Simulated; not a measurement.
# Ru/1 ML Ni on Ru(0001), hcp site, 2 substrate layers: which magnetic order is lowest, part 2 of 2

Does Ru/1 ML Ni on Ru(0001), hcp site, 2 substrate layers prefer parallel or opposed moments?

Plane-wave spin-polarised DFT; first run at PBE; each input names its own settings.

So far. Step 4 (Run 1 (ferro +)): The run ends ferromagnetic, with moments up to 0.348 μB.

### 5. Run 2 (antiferro q=(0,1/2,0) +−)

Level of this step: PBE; plane-wave spin-polarised DFT, collinear, PAW, self-consistent single point; PAW set soft_1.

Wavevectors q are in fractions of the reciprocal vectors of the first cell as typed.

Now an order with opposed moments, at the same cutoff and smearing.

This order needs a doubled cell of 8 atoms.

Contents of input.yaml:

```yaml
crystal:
  lattice:
    - [2.70580027, 0.0, 0.0]
    - [-2.70580026, 4.68658354, 0.0]
    - [0.0, 0.0, 20.279877]
  atoms:
    - { symbol: Ru, position: [0.0, 0.0, 0.34950523] }
    - { symbol: Ru, position: [0.0, 0.5, 0.34950523] }
    - { symbol: Ru, position: [0.66666667, 0.166666665, 0.4501478] }
    - { symbol: Ru, position: [0.66666667, 0.666666665, 0.4501478] }
    - { symbol: Ni, position: [0.0, 0.0, 0.55255282], spin: 1.0 }
    - { symbol: Ni, position: [0.0, 0.5, 0.55255282], spin: -1.0 }
    - { symbol: Ru, position: [0.66666667, 0.166666665, 0.65131915] }
    - { symbol: Ru, position: [0.66666667, 0.666666665, 0.65131915] }
magnetization:
  spin_polarized: true
kpoints:
  mp_grid: { grid: [14, 7, 1] }
hamiltonian:
  xc: pbe
  pseudopotentials: { kind: paw, paw: { folder: soft_1 } }
scf:
  occupations: { method: fermi_dirac, width: 0.05 }
  lower_state_search: "off"
checkpoint:
  write: ground.run
  compress: false
  write_wavefunctions: false
  write_every: 100000
output:
  write_density: true
  write_potential: true
  elf: true
  volumetric_format: npy
```

Started as:

```console
$ dft run input.yaml --threads 4 --pin off --max-ram 8192MiB --backend cpu --events-out ev --progress --plain --runs-dir out
```

Numbers of over 12 decimals in the logs are rounded to 6 here.

The program printed:

```text
[...]
Crystal: 8 atoms, lattice volume = 257.168 Å³
Basis set: ecut = 420 eV, 5033 PW (Γ)
Bands: 81, of which v1, the nominal top of the filled ones, is band 66 counted from 1 (65 counted from 0)
Symmetry: 2 space group operations
[...]
k-points: 32 of 98 (time reversal used)
[...]
Starting moments: Σ|m| = 2 μB on 2 of 8 sites
Starting magnetic order: antiferromagnet; a translation exchanges its spin sublattices: spin-degenerate at every k-point
[...]
SCF iter   1: F=—  HF=-46956.970216 eV  |F-HF|=—  |Δ(HF+E_count)|=         —  Δρ=8.24e-2 (↑8.24e-2 ↓8.24e-2)  dr2=1.31e2  dr2_m=3.04e0  M=0.000 μB ∫|m|=0.279 μB  β_m=0.30  ethr=3.10e-3  ⟨swp⟩=8.4  Hψ=11326  notcnv=0  defer=15
[...]
SCF iter  29: F=-46946.908511 eV  HF=-46946.908511 eV  |F-HF|=3.64e-11  |Δ(HF+E_count)|=  3.49e-10  Δρ=1.38e-7 (↑1.36e-7 ↓1.38e-7)  dr2=3.56e-11  dr2_m=3.56e-11  M=0.000 μB ∫|m|=0.000 μB  ethr=1.00e-12  ⟨swp⟩=1.6  Hψ=6686  notcnv=0
WARN: the starting moments were not kept: the SCF closed with an absolute magnetisation of 5.6e-5 μB, where they sum to 2 μB in size (2 sites). That is at most 0.1 of that sum. Measured as dr2_m measures the in/out step, that magnetisation stands 1.4e-9 eV from none, at or under the dr2_threshold of 1.0e-7 eV: it is no larger than a step whose dr2_m would equal this threshold. The system may hold no moment; this SCF  [...]
SCF 1 converged in 29 iterations: F = -46946.908511 eV  dr2 = 3.56e-11
[...]
WARN: The output density's exchange-correlation potential varies sharply where the density is thin. Do not read a vacuum level from v_tot or v_xc, or from such a field of the output density. On a cell that repeats whose density bears no net charge and no dipole along the vacuum's axis use v_es (v_loc + v_h of the components); under efield.dipole_correction with no amplitude use v_es + v_field, which holds any externa [...]
SCF converged after 29 iterations
Magnetization: 0.0000 μB (66.0000 up, 66.0000 down)
Absolute magnetization: 0.0001 μB (∫|ρ↑−ρ↓|, with the PAW one-centre terms)
[...]
Per-site moments (μB) at R_I (Å): [(5.685111988656447e-7, 1.060230), (-5.685111988656443e-7, 1.060230), (-4.372078057290956e-6, 1.060230), (4.372078057290958e-6, 1.060230), (1.5403319545680838e-5, 1.047810), (-1.540331954568083e-5, 1.047810), (1.1132758939247244e-6, 1.047810), (-1.113275893924724e-6, 1.047810)]
Free energy (F): -46946.908511 eV
[...]
Internal energy: -46946.791218 eV  (E = F + TS)
E sigma→0 (E₀):  -46946.849865 eV
Entropy (-TS):   -0.117293 eV (-14.662 meV/atom)
Fermi energy:    5.941843 eV
[...]
--- Band table (eV; the first three rows and the last of 64) ---
  k-point 0 ↑: bands = [... 62 lower, 5.6424, 5.7650, 5.7650, 6.0028, 6.0273, 6.4866, 6.6467, 6.6467, ... 11 higher]
  k-point 1 ↑: bands = [... 62 lower, 5.4814, 5.5300, 5.7348, 5.8585, 6.0117, 6.0520, 6.3307, 6.6269, ... 11 higher]
  k-point 2 ↑: bands = [... 62 lower, 5.0923, 5.1115, 5.3627, 5.7001, 5.8423, 6.0168, 6.0626, 6.2638, ... 11 higher]
  k-point 31 ↓: bands = [... 62 lower, 5.6150, 5.6150, 5.9353, 5.9354, 6.1463, 6.1463, 6.4922, 6.4922, ... 11 higher]
```

Elapsed: 47 s, on 4 threads of Arm Neoverse V2, shared host; peak memory 1.5 GiB.

The site moment vanishes on all atoms.

The run ends non-magnetic by the rule used here (no moment over 0.15 μB; the largest is 0.000), 0.586 meV an atom above the first run in free energy.

### 6. The states side by side

Lowest of the starts tried; no proof of the ground state; «order kept» is no where a typed moment turned over or fell under 0.15 μB. Ranking, by row:

```csv
typed order,final state,order kept,energy over the lowest (meV an atom),energy (meV a magnetic atom),largest moment (μB),net moment (μB a cell),atoms
ferro +,ferromagnetic,yes,0,0,0.348,0.744,4
"antiferro q=(0,1/2,0) +-",non-magnetic,no,0.586,2.345,0,0,8
```

### 7. Outcome

```json
{
  "lowest state found": "ferromagnetic (typed ferro +)",
  "largest site moment in that state": "0.348 μB",
  "net moment a cell in that state": "0.74 μB",
  "next state": "non-magnetic, 2.35 meV a magnetic atom higher"
}
```

What this shows: Of the runs that finished, the ferromagnetic state from the start «ferro +» lies lowest, with moments up to 0.348 μB, 2.3 meV a magnetic atom below the next, a non-magnetic state. That difference is the free energy gained by forming the moments at this smearing; at zero width it is larger. 1 of 2 starts lost or turned typed moments, so their energies belong to the state reached, not the one typed. A coupling run on the lowest state with moments reads a negative rotation (-1.0 meV a cell at q = (0.05, 0.09, 0.00) of its cell, a point of a coarse mesh), so another order, collinear or not, may lie lower; for orders in the ranking the self-consistent energies outweigh this reading. These are free energies at a smearing of 0.05 eV.

To bear in mind: Only free energies at a smearing of 0.05 eV are compared; with states at the Fermi level the differences shift at zero width. Only the starts of this study were tried; further patterns, canted and longer-period orders are not in the ranking. The self-consistent state leaves out spin–orbit coupling, though moments sit on 4d or 5d atoms. The program's own search for lower states was off in the run that this rests on.

[Logs and program files are shortened in this print: banners, set-up blocks, solver, clock and traceback lines can be left out without a mark of their own.]

[Logs are printed without paths, hosts, clocks, repeated set-up lines and the standing remarks that a program may print on its own settings, such as how far it seeks lower states.]

[Hosts, paths, dates, database ids (printed as entryN), source tags and the programs' standing remarks are cut or masked in the printed files.]

[Where a cell is said to come from a database of computed structures, the database is the Materials Project.]
